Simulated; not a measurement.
## Converging the field response of a LiBr (001) film

Aim: a convergence study of the equivalent conductor thickness of a LiBr (001) film, with the cost of each setting.

Calculated with an electronic-structure code; plane-wave DFT, PBE, built-in PAW, in the first sound run; inputs show where later runs differ.

### 1. Set-up

The cell holds 10 atoms: 5 Li and 5 Br. Its edges and angles: a = 3.889 Å, b = 3.889 Å, c = 29.000 Å, α = 90.0°, β = 90.0°, γ = 90.0°. It derives from LiBr (rocksalt LiBr). Vacuum lies along c.

### 2. Single point, setting first choice

The first choice: the default cutoff of 420 eV, a 8×8×1 mesh, 18 Å of vacuum, 0.1 V/Å and a tight threshold. Each later run changes one input against this one; other functionals and files bring their own cutoffs.

The input, input.yaml:

```yaml
crystal:
  lattice:
    - [3.8890873, 0.0, 0.0]
    - [0.0, 3.8890873, 0.0]
    - [0.0, 0.0, 29.0]
  atoms:
    - { symbol: Li, position: [0.5, 0.5, 0.3103448276] }
    - { symbol: Br, position: [0.0, 0.0, 0.3103448276] }
    - { symbol: Li, position: [0.0, 0.0, 0.4051724138] }
    - { symbol: Br, position: [0.5, 0.5, 0.4051724138] }
    - { symbol: Li, position: [0.5, 0.5, 0.5] }
    - { symbol: Br, position: [0.0, 0.0, 0.5] }
    - { symbol: Li, position: [0.0, 0.0, 0.5948275862] }
    - { symbol: Br, position: [0.5, 0.5, 0.5948275862] }
    - { symbol: Li, position: [0.5, 0.5, 0.6896551724] }
    - { symbol: Br, position: [0.0, 0.0, 0.6896551724] }
kpoints:
  mp_grid: { grid: [8, 8, 1] }
hamiltonian:
  xc: pbe
scf:
  occupations: { method: fixed }
  convergence: { dr2_threshold: 1.0e-10 }
efield:
  axis: 3
  dipole_correction: true
  ramp_position: 0.97
  ramp_width: 0.06
  amplitude: 0.1
output:
  write_potential: true
  write_density: true
  volumetric_format: npy
```

The run is started by

```
> dft run input.yaml --threads 4 --pin off --max-ram 6144MiB --backend cpu --events-out ev --progress --plain --runs-dir out
```

Numbers of over 12 decimals in the logs are rounded to 6 here.

What it wrote:

```text
Engine: dft, aarch64-unknown-linux-gnu
Pseudopotentials: kind: paw
Pseudopotential: Li, paw, valence charge 3, recommended cutoff 420 eV (normal), Li.paw
Pseudopotential: Br, paw, valence charge 7, recommended cutoff 420 eV (normal), Br.paw
Functional definition: PBE
  parameter kappa = 0.804
  parameter beta = 0.066725
  exchange = pbe_x(kappa = kappa, mu = beta*pi^2/3)
  correlation = pbe_c(beta = beta)
Crystal: 10 atoms, lattice volume = 438.625 Å³
Basis set: ecut = 420 eV, 8681 PW (Γ)
Bands: 35, of which v1, the nominal top of the filled ones, is band 25 counted from 1 (24 counted from 0)
Symmetry: 8 space group operations
k-points: 15 of 64
Non-local potential: Li, projectors of the file, l = 0: 3, l = 1: 2, l = 2: 1
Non-local potential: Br, projectors of the file, l = 0: 2, l = 1: 2, l = 2: 2
PAW form: soft (Blöchl's): semilocal exchange-correlation on the pseudo side does not see the compensation charge
PAW one-centre angular grid: Li, 110 points (default); XC on 64 Gauss nodes
PAW one-centre angular grid: Br, 110 points (default); XC on 64 Gauss nodes
Initial density: superposition of atomic densities (neutral atoms: chi_scale 0, normalization atom, screened)
Initial wavefunctions: pseudopotential atomic-orbital guess
Functional: x = pbe(κ = 0.804, μ = 0.219515), c = pbe(β = 0.066725)
SCF iter   1: F=—  HF=-14954.954325 eV  |F-HF|=—  |Δ(HF+E_count)|=         —  Δρ=1.17e-2  dr2=1.66e0  ethr=3.10e-3  p=0.116 e·Å  D=4.79e-2 V/Å  ΔV_dip=-1.39 eV  dr2_dipole=2.11e-3  V_vac-E_F(+/−)=9.42/8.14 eV  ⟨swp⟩=5.9  Hψ=2243  notcnv=0  defer=106
efield: sawtooth ramp at fractional position 0.9700 (set: `efield.ramp_position`, or a place that a band, a saddle search or an elastic batch's reference lends), width 0.0600; the density the first Hamiltonian is built on has a dipole p = 0.116 e·Å; the dipole correction subtracts the counter field D = 4.79e-2 V/Å, which shifts the + side's vacuum level by -1.39 eV against the − side's; the planar-averaged density in the ramp window peaks in size at 4.0e-7 e/Å³
preconditioner: auto → Resta (q_TF=auto, 1.900 Å⁻¹)  ε∞=1.9  [insulator: Δε(μ)=5.211 eV  Ē_g=11.865 eV  n_scr=52 (ndim 8)  ℏωp=11.2 eV  f_vac=0.466  ε∞_Penn≈1.9  vacuum switching on, ρ_ref=1.0e-2 e/Å³]
SCF iter   2: F=—  HF=-14954.520235 eV  |F-HF|=—  |Δ(HF+E_count)|=   4.34e-1  Δρ=5.18e-3  dr2=2.17e-1  ethr=3.10e-3  p=0.088 e·Å  D=3.62e-2 V/Å  ΔV_dip=-1.05 eV  dr2_dipole=5.17e-6  V_vac-E_F(+/−)=7.79/6.17 eV  ⟨swp⟩=2.5  Hψ=870  notcnv=0  defer=108  κ⁻¹=1.0e0(r=1)
SCF iter   3: F=—  HF=-14954.534438 eV  |F-HF|=—  |Δ(HF+E_count)|=   1.42e-2  Δρ=2.56e-3  dr2=2.92e-2  ethr=4.34e-4  p=0.086 e·Å  D=3.53e-2 V/Å  ΔV_dip=-1.02 eV  dr2_dipole=2.30e-7  V_vac-E_F(+/−)=7.12/5.48 eV  ⟨swp⟩=2.8  Hψ=760  notcnv=0  defer=119  κ⁻¹=3.1e-2(r=2)
SCF iter   4: F=—  HF=-14954.549409 eV  |F-HF|=—  |Δ(HF+E_count)|=   1.50e-2  Δρ=5.74e-4  dr2=1.85e-3  ethr=5.84e-5  p=0.085 e·Å  D=3.51e-2 V/Å  ΔV_dip=-1.02 eV  dr2_dipole=4.77e-7  V_vac-E_F(+/−)=6.91/5.26 eV  ⟨swp⟩=3.2  Hψ=776  notcnv=0  defer=119  κ⁻¹=5.6e-3(r=3)
SCF iter   5: F=—  HF=-14954.551161 eV  |F-HF|=—  |Δ(HF+E_count)|=   1.75e-3  Δρ=1.77e-4  dr2=8.44e-5  ethr=3.69e-6  p=0.084 e·Å  D=3.48e-2 V/Å  ΔV_dip=-1.01 eV  dr2_dipole=2.75e-8  V_vac-E_F(+/−)=6.83/5.17 eV  ⟨swp⟩=2.8  Hψ=789  notcnv=0  defer=120  κ⁻¹=1.3e-4(r=4)
SCF iter   6: F=—  HF=-14954.551298 eV  |F-HF|=—  |Δ(HF+E_count)|=   1.37e-4  Δρ=5.02e-5  dr2=6.35e-6  ethr=1.69e-7  p=0.084 e·Å  D=3.48e-2 V/Å  ΔV_dip=-1.01 eV  dr2_dipole=3.56e-9  V_vac-E_F(+/−)=6.84/5.18 eV  ⟨swp⟩=2.1  Hψ=812  notcnv=0  defer=120  κ⁻¹=2.0e-5(r=5)
SCF iter   7: F=—  HF=-14954.551311 eV  |F-HF|=—  |Δ(HF+E_count)|=   1.31e-5  Δρ=1.09e-5  dr2=3.88e-7  ethr=1.27e-8  p=0.085 e·Å  D=3.49e-2 V/Å  ΔV_dip=-1.01 eV  dr2_dipole=2.73e-10  V_vac-E_F(+/−)=6.84/5.18 eV  ⟨swp⟩=2.0  Hψ=772  notcnv=0  defer=119  κ⁻¹=3.4e-7(r=6)
SCF iter   8: F=—  HF=-14954.551036 eV  |F-HF|=—  |Δ(HF+E_count)|=   2.75e-4  Δρ=2.15e-6  dr2=2.61e-8  ethr=7.75e-10  p=0.085 e·Å  D=3.49e-2 V/Å  ΔV_dip=-1.01 eV  dr2_dipole=2.22e-11  V_vac-E_F(+/−)=6.84/5.18 eV  ⟨swp⟩=2.0  Hψ=794  notcnv=0  defer=105  κ⁻¹=3.8e-8(r=7)
SCF iter   9: F=—  HF=-14954.551036 eV  |F-HF|=—  |Δ(HF+E_count)|=   1.81e-8  Δρ=8.01e-7  dr2=2.03e-9  ethr=5.22e-11  p=0.085 e·Å  D=3.49e-2 V/Å  ΔV_dip=-1.01 eV  dr2_dipole=1.69e-12  V_vac-E_F(+/−)=6.84/5.18 eV  ⟨swp⟩=2.0  Hψ=697  notcnv=0  defer=107  κ⁻¹=2.6e-9(r=8)
SCF iter  10: F=—  HF=-14954.551036 eV  |F-HF|=—  |Δ(HF+E_count)|=   2.90e-9  Δρ=1.95e-7  dr2=1.70e-10  ethr=4.05e-12  p=0.085 e·Å  D=3.49e-2 V/Å  ΔV_dip=-1.01 eV  dr2_dipole=7.74e-13  V_vac-E_F(+/−)=6.84/5.18 eV  ⟨swp⟩=2.5  Hψ=820  notcnv=0  defer=106  κ⁻¹=2.3e-9(r=8)
SCF iter  11: F=-14954.551036 eV  HF=-14954.551036 eV  |F-HF|=3.09e-11  |Δ(HF+E_count)|=  1.15e-10  Δρ=4.26e-8  dr2=5.21e-12  ethr=1.00e-12  p=0.085 e·Å  D=3.49e-2 V/Å  ΔV_dip=-1.01 eV  dr2_dipole=8.50e-14  V_vac-E_F(+/−)=6.84/5.18 eV  ⟨swp⟩=19.6  Hψ=3320  notcnv=0
SCF 1 converged in 11 iterations: F = -14954.551036 eV  dr2 = 5.21e-12
  greatest PAW one-centre occupation: 1.000 electrons in one spin orbital (limit 2), on the Li atom at site 8 (counted from 0), in its partial waves of l = 0
WARN: The output density's exchange-correlation potential varies sharply where the density is thin. Do not read a vacuum level from v_tot or v_xc, or from such a field of the output density. On a cell that repeats whose density bears no net charge and no dipole along the vacuum's axis use v_es (v_loc + v_h of the components); under efield.dipole_correction with no amplitude use v_es + v_field, which holds any externa [...]
SCF converged after 11 iterations
Stability not checked: this state was not tested for a lower state beside it, because the mixer in use, unlike msr1, does not test its closes by its own steps (another_mixer; see scf.mixing.algorithm and scf.lower_state_search)
Free energy (F): -14954.551036 eV
Harris-Foulkes:  -14954.551036 eV  (|F-HF|=3.09e-11)
Internal energy: -14954.551036 eV  (E = F + TS)
E sigma→0 (E₀):  -14954.551036 eV
Fermi energy:    -2.182294 eV
Dipole field:    D = 0.034864 V/Å  (p = 0.084510 e·Å, saw-weighted, corrected)
Work function:   not extracted (applied field tilts the vacuum); planar V_es + V_field profile in the machine report
Levels:          The Fermi level and band energies are counted from a zero that moves with the ramp; work functions are not
--- Per-component energies (eV) ---
  E_band       = -721.372825
  E_kinetic    = 776.496862
  E_local      = -22057.525091  (includes V_loc(G=0)·N_el)
  E_nonlocal   = 185.260894
  E_hartree    = 10543.225664
  E_xc         = -1378.844691
  E_vxc        = -590.366954  (∫ρ·V_xc dr)
  E_paw        = -11338.092400  (= ΣΔE_a)
  E_vpaw       = -121.684438  (= ΣTr[D̂ρ^β])
  E_aug_tail   = 0.000057  (compensation charges beyond the density's cutoff)
  E_efield     = -0.006978  (sawtooth field / dipole correction)
  E_vefield    = -0.005505  (∫n·V_field dr)
  E_ewald      = 8314.934646
  E_smearing   = -0.000000  (= −TS)
  E_closure    = 0.000000  (closes the sum)
  Σ components = -14954.551036   (vs F -14954.551036, Δ=0.00e0)
--- Band table (eV; the first three rows and the last of 15) ---
  k-point 0: bands = [... 21 lower, -2.4802, -2.3535, -2.2145, -2.2145, 2.2499, 2.7026, 3.3931, 3.7872, ... 6 higher]
  k-point 1: bands = [... 21 lower, -2.4515, -2.3956, -2.2676, -2.2007, 2.4763, 2.9467, 3.5676, 3.8784, ... 6 higher]
  k-point 2: bands = [... 21 lower, -2.4643, -2.3900, -2.3638, -2.1823, 2.9155, 3.4096, 3.8986, 4.1061, ... 6 higher]
  k-point 14: bands = [... 21 lower, -3.2940, -3.2250, -3.1228, -2.8014, 3.8427, 4.1751, 4.3888, 4.8598, ... 6 higher]
```

It took 6.8 s on 4 threads of Arm Neoverse V2, shared host; peak memory 0.74 GiB; 27 s of CPU time.

Numbers from this step:

```yaml
gap_on_the_k_mesh: 4.432 eV
dipole_along_the_normal: 0.08451 e·Å
equivalent_conductor_thickness_p_eps_0ae: 10.11 Å
```

Running mean over 2.75 Å of the planar mean, with the applied field; the ramp of the sawtooth is left out. The electron's electrostatic potential energy less the highest filled level by z:

z (Å), electron's electrostatic potential energy less the highest filled level (eV) and a bar from the least value:
```
        4       5.50 ##########################
        5       5.59 ##########################
        6       5.65 ##########################
        7       4.96 ########################
        8       0.40 ######
        9      -1.00 
       10      -0.90 
       11      -0.83 #
       12      -0.79 #
       13      -0.77 #
       14      -0.75 #
       15      -0.72 #
       16      -0.68 #
       17      -0.65 #
       18      -0.62 ##
       19      -0.64 #
       20      -0.69 #
       21       0.79 #######
       22       5.47 ##########################
       23       6.34 #############################
       24       6.48 ##############################
       25       6.59 ##############################
```

The dipole corresponds to a conductor 10.111 Å thick.

### 3. Run, box 29 Å

Edit input.yaml of step 2 so:

```diff
@@ -29,2 +29,4 @@
   amplitude: 0.1
+basis:
+  ecutwfc: "250 eV"
 output:
```

What it wrote:

```text
Warning: basis.ecutwfc = 250 eV is below the records' recommended 420 eV, and the density's cutoff is lower with it unless basis.ecutrho_ratio is high enough to keep the records' density cutoff: compare with a run at a higher cutoff
[...]
k-point 0: bands = [... 21 lower, -2.4916, -2.3638, -2.2262, -2.2262, 2.2713, 2.7355, 3.3386, 3.7653, ... 6 higher]
  k-point 1: bands = [... 21 lower, -2.4633, -2.4071, -2.2796, -2.2128, 2.4840, 2.9679, 3.5169, 3.8474, ... 6 higher]
  k-point 2: bands = [... 21 lower, -2.4766, -2.4021, -2.3752, -2.1944, 2.9170, 3.4214, 3.9341, 4.0274, ... 6 higher]
  k-point 14: bands = [... 21 lower, -3.3059, -3.2352, -3.1331, -2.8099, 3.8504, 4.1842, 4.4016, 4.8658, ... 6 higher]
[key lines of the parts left out:]
SCF converged after 11 iterations
Free energy (F): -14953.507596 eV
Fermi energy:    -2.194439 eV
Dipole field:    D = 0.034790 V/Å  (p = 0.084331 e·Å, saw-weighted, corrected)
```

Wall time 3.2 s (4 threads); peak memory 0.49 GiB; 12 s of CPU time.

The dipole corresponds to a conductor 10.089 Å thick, -0.21 % from the first choice, at 0.47 times its CPU time.

### 4. Run, box 29 Å (run 2)

Edit input.yaml of step 3 so:

```diff
@@ -30,3 +30,3 @@
 basis:
-  ecutwfc: "250 eV"
+  ecutwfc: "330 eV"
 output:
```

What it wrote:

```text
[...]
Crystal: 10 atoms, lattice volume = 438.625 Å³
Basis set: ecut = 330 eV, 5945 PW (Γ)
Bands: 35, of which v1, the nominal top of the filled ones, is band 25 counted from 1 (24 counted from 0)
Symmetry: 8 space group operations
k-points: 15 of 64
[...]
k-point 0: bands = [... 21 lower, -2.4806, -2.3540, -2.2149, -2.2149, 2.2494, 2.7029, 3.3812, 3.7759, ... 6 higher]
  k-point 1: bands = [... 21 lower, -2.4519, -2.3960, -2.2682, -2.2010, 2.4752, 2.9467, 3.5574, 3.8663, ... 6 higher]
  k-point 2: bands = [... 21 lower, -2.4647, -2.3904, -2.3643, -2.1826, 2.9141, 3.4092, 3.9005, 4.0912, ... 6 higher]
  k-point 14: bands = [... 21 lower, -3.2947, -3.2257, -3.1234, -2.8019, 3.8421, 4.1745, 4.3885, 4.8592, ... 6 higher]
[key lines of the parts left out:]
SCF converged after 11 iterations
Free energy (F): -14954.527608 eV
Fermi energy:    -2.182643 eV
Dipole field:    D = 0.034863 V/Å  (p = 0.084509 e·Å, saw-weighted, corrected)
```

Wall time 4.6 s (4 threads); peak memory 0.61 GiB.

The dipole corresponds to a conductor 10.110 Å thick, -0.00 % from the first choice, at 0.67 times its CPU time.

### 5. Single point, box 29 Å

Edit input.yaml of step 4 so:

```diff
@@ -30,3 +30,3 @@
 basis:
-  ecutwfc: "330 eV"
+  ecutwfc: "600 eV"
 output:
```

What it wrote:

```text
[...]
Crystal: 10 atoms, lattice volume = 438.625 Å³
Basis set: ecut = 600 eV, 14603 PW (Γ)
Bands: 35, of which v1, the nominal top of the filled ones, is band 25 counted from 1 (24 counted from 0)
Symmetry: 8 space group operations
k-points: 15 of 64
[...]
k-point 0: bands = [... 21 lower, -2.4802, -2.3536, -2.2145, -2.2145, 2.2505, 2.7030, 3.3942, 3.7881, ... 6 higher]
  k-point 1: bands = [... 21 lower, -2.4515, -2.3957, -2.2677, -2.2007, 2.4771, 2.9471, 3.5685, 3.8794, ... 6 higher]
  k-point 2: bands = [... 21 lower, -2.4643, -2.3900, -2.3639, -2.1823, 2.9163, 3.4102, 3.8984, 4.1073, ... 6 higher]
  k-point 14: bands = [... 21 lower, -3.2943, -3.2252, -3.1229, -2.8015, 3.8428, 4.1752, 4.3886, 4.8599, ... 6 higher]
[key lines of the parts left out:]
SCF converged after 11 iterations
Free energy (F): -14954.554735 eV
Fermi energy:    -2.182312 eV
Dipole field:    D = 0.034865 V/Å  (p = 0.084513 e·Å, saw-weighted, corrected)
```

The job ended after 11 s (4 threads; peak memory 1.1 GiB; 45 s of CPU time).

The dipole corresponds to a conductor 10.111 Å thick, +0.00 % from the first choice, at 1.7 times its CPU time.

### 6. Single point, box 29 Å (run 2)

Edit input.yaml of step 5 so:

```diff
@@ -17,3 +17,3 @@
 kpoints:
-  mp_grid: { grid: [8, 8, 1] }
+  mp_grid: { grid: [1, 1, 1] }
 hamiltonian:
@@ -29,4 +29,2 @@
   amplitude: 0.1
-basis:
-  ecutwfc: "600 eV"
 output:
```

What it wrote:

```text
[...]
Crystal: 10 atoms, lattice volume = 438.625 Å³
Basis set: ecut = 420 eV, 8681 PW (Γ)
Bands: 35, of which v1, the nominal top of the filled ones, is band 25 counted from 1 (24 counted from 0)
Symmetry: 8 space group operations
k-points: 1
[...]
Internal energy: -14944.031313 eV  (E = F + TS)
E sigma→0 (E₀):  -14944.031313 eV
Fermi energy:    -2.058230 eV
Dipole field:    D = 0.037000 V/Å  (p = 0.089688 e·Å, saw-weighted, corrected)
Work function:   not extracted (applied field tilts the vacuum); planar V_es + V_field profile in the machine report
[...]
--- Band table (eV) ---
  k-point 0: bands = [... 21 lower, -2.3157, -2.2780, -2.0582, -2.0582, 2.2959, 2.7214, 3.4791, 3.8762, ... 6 higher]
[key lines of the parts left out:]
SCF converged after 11 iterations
Free energy (F): -14944.031313 eV
```

Run time: 0.67 s. Hardware: 4 threads; peak memory 0.37 GiB.

The dipole corresponds to a conductor 10.730 Å thick, +6.13 % from the first choice, at 0.079 times its CPU time.

### 7. Run, box 29 Å (run 3)

Edit input.yaml of step 6 so:

```diff
@@ -17,3 +17,3 @@
 kpoints:
-  mp_grid: { grid: [1, 1, 1] }
+  mp_grid: { grid: [2, 2, 1] }
 hamiltonian:
```

What it wrote:

```text
[...]
Crystal: 10 atoms, lattice volume = 438.625 Å³
Basis set: ecut = 420 eV, 8681 PW (Γ)
Bands: 35, of which v1, the nominal top of the filled ones, is band 25 counted from 1 (24 counted from 0)
Symmetry: 8 space group operations
k-points: 3 of 4
[...]
--- Band table (eV) ---
  k-point 0: bands = [... 21 lower, -2.3843, -2.2734, -2.1245, -2.1245, 2.2812, 2.7313, 3.4120, 3.8177, ... 6 higher]
  k-point 1: bands = [... 21 lower, -2.4170, -2.3517, -2.2681, -2.1627, 3.4781, 3.6556, 3.9233, 4.1220, ... 6 higher]
  k-point 2: bands = [... 21 lower, -3.2301, -3.1640, -3.0162, -2.7055, 3.8685, 4.1930, 4.4187, 4.8764, ... 6 higher]
[key lines of the parts left out:]
SCF converged after 11 iterations
Free energy (F): -14953.444976 eV
Fermi energy:    -2.124493 eV
Dipole field:    D = 0.035331 V/Å  (p = 0.085643 e·Å, saw-weighted, corrected)
```

Wall time 1.1 s (4 threads); peak memory 0.55 GiB; 3.7 s of CPU time.

The dipole corresponds to a conductor 10.246 Å thick, +1.34 % from the first choice, at 0.14 times its CPU time.

### 8. Run, box 29 Å (run 4)

Edit input.yaml of step 7 so:

```diff
@@ -17,3 +17,3 @@
 kpoints:
-  mp_grid: { grid: [2, 2, 1] }
+  mp_grid: { grid: [4, 4, 1] }
 hamiltonian:
```

What it wrote:

```text
[...]
Crystal: 10 atoms, lattice volume = 438.625 Å³
Basis set: ecut = 420 eV, 8681 PW (Γ)
Bands: 35, of which v1, the nominal top of the filled ones, is band 25 counted from 1 (24 counted from 0)
Symmetry: 8 space group operations
k-points: 6 of 16
[...]
k-point 0: bands = [... 21 lower, -2.4762, -2.3501, -2.2107, -2.2107, 2.2512, 2.7040, 3.3940, 3.7885, ... 6 higher]
  k-point 1: bands = [... 21 lower, -2.4607, -2.3860, -2.3602, -2.1784, 2.9165, 3.4107, 3.9011, 4.1070, ... 6 higher]
  k-point 2: bands = [... 21 lower, -2.5042, -2.4290, -2.3457, -2.2679, 3.4422, 3.6039, 3.8939, 4.0666, ... 6 higher]
  k-point 5: bands = [... 21 lower, -3.2912, -3.2222, -3.1188, -2.7976, 3.8439, 4.1761, 4.3903, 4.8609, ... 6 higher]
[key lines of the parts left out:]
SCF converged after 11 iterations
Free energy (F): -14954.531577 eV
Fermi energy:    -2.178376 eV
Dipole field:    D = 0.034871 V/Å  (p = 0.084528 e·Å, saw-weighted, corrected)
```

Elapsed: 2.5 s, on 4 threads; peak memory 0.6 GiB.

The dipole corresponds to a conductor 10.113 Å thick, +0.02 % from the first choice, at 0.36 times its CPU time.

### 9. Single point, box 29 Å (run 3)

Edit input.yaml of step 8 so:

```diff
@@ -17,3 +17,3 @@
 kpoints:
-  mp_grid: { grid: [4, 4, 1] }
+  mp_grid: { grid: [16, 16, 1] }
 hamiltonian:
```

What it wrote:

```text
[...]
Crystal: 10 atoms, lattice volume = 438.625 Å³
Basis set: ecut = 420 eV, 8681 PW (Γ)
Bands: 35, of which v1, the nominal top of the filled ones, is band 25 counted from 1 (24 counted from 0)
Symmetry: 8 space group operations
k-points: 45 of 256
[...]
k-point 0: bands = [... 21 lower, -2.4802, -2.3535, -2.2145, -2.2145, 2.2499, 2.7026, 3.3931, 3.7872, ... 6 higher]
  k-point 1: bands = [... 21 lower, -2.4726, -2.3075, -2.2715, -2.2107, 2.3137, 2.7692, 3.4389, 3.8140, ... 6 higher]
  k-point 2: bands = [... 21 lower, -2.4515, -2.3957, -2.2676, -2.2007, 2.4763, 2.9467, 3.5676, 3.8784, ... 6 higher]
  k-point 44: bands = [... 21 lower, -3.2941, -3.2250, -3.1228, -2.8014, 3.8427, 4.1751, 4.3888, 4.8598, ... 6 higher]
[key lines of the parts left out:]
SCF converged after 11 iterations
Free energy (F): -14954.551065 eV
Fermi energy:    -2.182307 eV
Dipole field:    D = 0.034864 V/Å  (p = 0.084510 e·Å, saw-weighted, corrected)
```

Run time: 21 s. Hardware: 4 threads; peak memory 1.1 GiB.

The dipole corresponds to a conductor 10.111 Å thick, +0.00 % from the first choice, at 3.2 times its CPU time.

[end of part 1 of 3]

[Logs are printed without paths, hosts, clocks, repeated set-up lines and the standing remarks that a program may print on its own settings, such as how far it seeks lower states.]

[Hosts, paths, dates, database ids (printed as entryN), source tags and the programs' standing remarks are cut or masked in the printed files.]

[Maps of the electrostatic potential energy from the program leave out the sawtooth potential of an applied field or a dipole correction, so their vacuum need not be flat; planar profiles and work functions include it.]
